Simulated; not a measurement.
# What other settings do to the phonons of LiCl (model cell, started as NiAs type), part 3 of 3

Which inputs matter for the phonons of LiCl (model cell, started as NiAs type), and which break the run?

DFT PBEsol, scalar-relativistic, plane waves, PAW.

So far, lowest optical zone-centre mode (cm⁻¹): step 2 (phonons on a q mesh) 121; step 3 (phonons from finite displacements, supercell 1×1×1, method fd) 122; step 4 (q mesh 2×2×1, occupations Gaussian, smearing width 0.01 eV) 121.

The structure was built from a prototype and need not be the compound's stable phase.

### 5. Test: one atom moved

The change under test: one atom moved. Away from rest the second derivatives are not those of a minimum. Against the base run the input also has no Raman tensors, no q mesh and a cap on SCF iterations.

File input.yaml:

```yaml
crystal:
  lattice:
    - [3.5400455173, 2.8987e-06, 0.0]
    - [-1.770025269, 3.0657678992, 0.0]
    - [0.0, 0.0, 5.9747085863]
  atoms:
    - { symbol: Li, position: [0.0225985688, -2.14e-08, 0.0] }
    - { symbol: Li, position: [0.0, 0.0, 0.5] }
    - { symbol: Cl, position: [0.3333333333, 0.6666666667, 0.25] }
    - { symbol: Cl, position: [0.6666666667, 0.3333333333, 0.75] }
kpoints:
  mp_grid: { grid: [6, 6, 4] }
hamiltonian:
  xc: pbesol
scf:
  occupations: { method: fixed }
  max_iter: 60
output:
  eigenvalues: true
phonons:
  method: dfpt
  dielectric: true
  rigid_motions: translations
```

The run is started by

```
$ dft run input.yaml --threads 4 --pin off --max-ram 7168MiB --backend cpu --events-out ev --progress --plain --runs-dir out
```

Numbers of over 12 decimals in the logs are rounded to 6 here.

Output:

```text
[...]
Crystal: 4 atoms, lattice volume = 64.843 Å³
Basis set: ecut = 420 eV, 1285 PW (Γ), exchange–correlation on 48×48×80 points (8 copies of the dense FFT grid, shifted against one another)
Bands: 14, of which v1, the nominal top of the filled ones, is band 10 counted from 1 (9 counted from 0)
Symmetry: 2 space group operations
k-points: 76 of 144 (irreducible under 1 space group operation, time reversal used)
[...]
SCF iter   1: F=—  HF=-2534.906905 eV  |F-HF|=—  |Δ(HF+E_count)|=         —  Δρ=3.88e-3  dr2=1.28e-2  ethr=1.77e-3  ⟨swp⟩=4.3  Hψ=4736  notcnv=0  defer=32
[...]
SCF iter   8: F=-2534.900415 eV  HF=-2534.900415 eV  |F-HF|=5.46e-12  |Δ(HF+E_count)|=  2.77e-10  Δρ=9.65e-8  dr2=3.54e-12  ethr=1.00e-12  ⟨swp⟩=7.2  Hψ=6163  notcnv=0
SCF 1 converged in 8 iterations: F = -2534.900415 eV  dr2 = 3.54e-12
[...]
Bands: 11, of which v1, the nominal top of the filled ones, is band 10 counted from 1 (9 counted from 0)
k-points: 72 of 144 (irreducible under 1 space group operation, time reversal used)
[...]
Eigensolver: Dense (72 Hₖ)
SCF iter   1: F=—  HF=-2534.898970 eV  |F-HF|=—  |Δ(HF+E_count)|=         —  Δρ=9.07e-5  dr2=8.32e-7  ethr=1.00e-1
[...]
SCF iter   3: F=-2534.898972 eV  HF=-2534.898972 eV  |F-HF|=5.56e-9  |Δ(HF+E_count)|=   4.02e-7  Δρ=3.60e-6  dr2=9.42e-9  ethr=9.92e-10
SCF 1 converged in 3 iterations: F = -2534.898972 eV  dr2 = 9.42e-9
[...]
SCF converged after 8 iterations
Free energy (F): -2534.900415 eV
[...]
Internal energy: -2534.900415 eV  (E = F + TS)
E sigma→0 (E₀):  -2534.900415 eV
Fermi energy:    2.056409 eV
[...]
--- Band table (eV; the first three rows and the last of 76) ---
  k-point 0: bands = [... 6 lower, 1.8260, 1.8681, 2.0550, 2.0564, 8.3617, 8.6546, 12.1990, 12.2033]
  k-point 1: bands = [... 6 lower, 1.8585, 1.8595, 2.0244, 2.0256, 8.8311, 8.8391, 12.1651, 12.1710]
  k-point 2: bands = [... 6 lower, 1.9179, 1.9184, 1.9674, 1.9677, 9.1588, 9.1673, 12.3166, 12.3168]
  k-point 75: bands = [... 6 lower, 1.0466, 1.0621, 1.2683, 1.3001, 9.3786, 9.5073, 10.4456, 10.5409]
[...]
k mesh reduced under 1 symmetry operation, with k and −k counted as one. Each operation leaves every solved perturbation unchanged. A smaller set is not considered because the run solves the response to a homogeneous field
  ASR residual: 1.259e-5 → 0.000e0 eV/Å²; symmetrization residual: 9.213e-7 eV/Å²
  ASR residual per site (eV/Å²): 1.26e-5 5.17e-6 5.82e-6 5.82e-6
[...]
ε∞ (high-frequency dielectric tensor):
        3.079715    -0.000000    -0.000000
       -0.000000     3.081269     0.000605
       -0.000000     0.000605     3.072310
  ε⁰ (static dielectric tensor: ions relaxed, cell fixed):
       10.247428    -0.000000    -0.000000
       -0.000000    10.306850     0.085419
       -0.000000     0.085419    11.161316
  ε⁰ − ε∞ (ionic part):
        7.167714    -0.000000    -0.000000
       -0.000000     7.225581     0.084813
       -0.000000     0.084813     8.089006
[...]
Born effective charges Z* (e; rows j = field, columns β = displacement):
    site 0:
         1.15675   -0.00000   -0.00000
        -0.00000    1.16004    0.00031
        -0.00000    0.00035    1.18411
    site 1:
         1.15923   -0.00000   -0.00000
        -0.00000    1.16092    0.00016
        -0.00000    0.00010    1.18494
    site 2:
        -1.15799    0.00968   -0.00465
         0.00967   -1.16048   -0.00024
        -0.00042   -0.00022   -1.18452
    site 3:
        -1.15799   -0.00968    0.00465
        -0.00967   -1.16048   -0.00024
         0.00042   -0.00022   -1.18452
  Z* charge neutrality: 6.294e-3 e pre-enforcement
[...]
optical modes at Γ without the LO–TO term, one row a degenerate level:
      ω (cm⁻¹)  modes    IR ((D/Å)²/amu)
        117.71      1             0.1726
        119.31      1             0.0454
        179.07      1             0.0023
        180.57      1             0.1212
        201.13      1             1.3322
        215.08      1            10.9417
        223.41      1            10.6252
        225.99      1             9.2811
        452.73      1             0.0009
  optical modes at Γ + LO–TO along q̂ = [1.0000, 0.0000, 0.0000]:
      ω (cm⁻¹)  modes    IR ((D/Å)²/amu)
        117.71      1             0.1726
        119.78      1             0.0025
        179.08      1             0.0000
        180.57      1             0.1212
        204.17      1             0.0089
        215.08      1            10.9417
        223.41      1            10.6252
        404.46      1            10.6495
        452.73      1             0.0009
  optical modes at Γ + LO–TO along q̂ = [0.0000, 1.0000, 0.0000]:
      ω (cm⁻¹)  modes    IR ((D/Å)²/amu)
        118.14      1             0.1397
[...]
225.99      1             9.2811
        404.28      1            10.6975
        452.75      1             0.0069
  optical modes at Γ + LO–TO along q̂ = [0.0000, 0.0000, 1.0000]:
      ω (cm⁻¹)  modes    IR ((D/Å)²/amu)
        119.00      1             0.0510
        119.31      1             0.0454
        179.07      1             0.0023
        180.94      1             0.0121
        201.13      1             1.3322
        221.97      1            10.6512
        225.99      1             9.2811
        407.26      1            11.1394
        452.75      1             0.0079
```

Run time: 25 s. Hardware: 4 threads of Intel Xeon Platinum 8488C (Sapphire Rapids), shared host; peak memory 0.71 GiB.

The run finished. A setting was moved off its sound value on purpose, so it serves as a test and not as the result.

The fault put into the input: an atom off its rest position.

### 6. What came out

| Property | Result |
| --- | --- |
| highest optical mode at the zone centre (no LO-TO term), base | 452 cm⁻¹ |
| lowest optical zone-centre mode, base | 121 cm⁻¹ |
| highest optical mode at the zone centre (no LO-TO term), a typed displacement of 0.03 Å | 452 cm⁻¹ |
| lowest optical zone-centre mode, a typed displacement of 0.03 Å | 122 cm⁻¹ |
| highest optical mode at the zone centre (no LO-TO term), Gaussian smearing 0.01 eV | 452 cm⁻¹ |
| lowest optical zone-centre mode, Gaussian smearing 0.01 eV | 121 cm⁻¹ |

In words: With finite displacements and a typed displacement of 0.03 Å in place of linear response, the modes at Γ move by up to 0.6 cm⁻¹. With Gaussian smearing 0.01 eV the modes at Γ move by less than 0.1 cm⁻¹. The gap is many times the width, so the smearing changes the occupations by next to nothing. With one atom moved the lowest optical mode at Γ goes from 121.3 to 117.7 cm⁻¹ and the highest from 451.9 to 452.7 cm⁻¹, and the result is not to be trusted. The q mesh is too sparse to interpolate, so only the solved wavevectors are given. The program warns that the interpolation holds no quadrupole term, so branches close to Γ can be off in this crystal. The starting cell was built on a prototype and not taken from a measurement, so the phase need not exist. These are harmonic frequencies at zero temperature: anharmonic shifts, linewidths and thermal expansion are left out.

[Logs are printed without paths, hosts, clocks, repeated set-up lines and the standing remarks that a program may print on its own settings, such as how far it seeks lower states.]

[Hosts, paths, dates, database ids (printed as entryN), source tags and the programs' standing remarks are cut or masked in the printed files.]
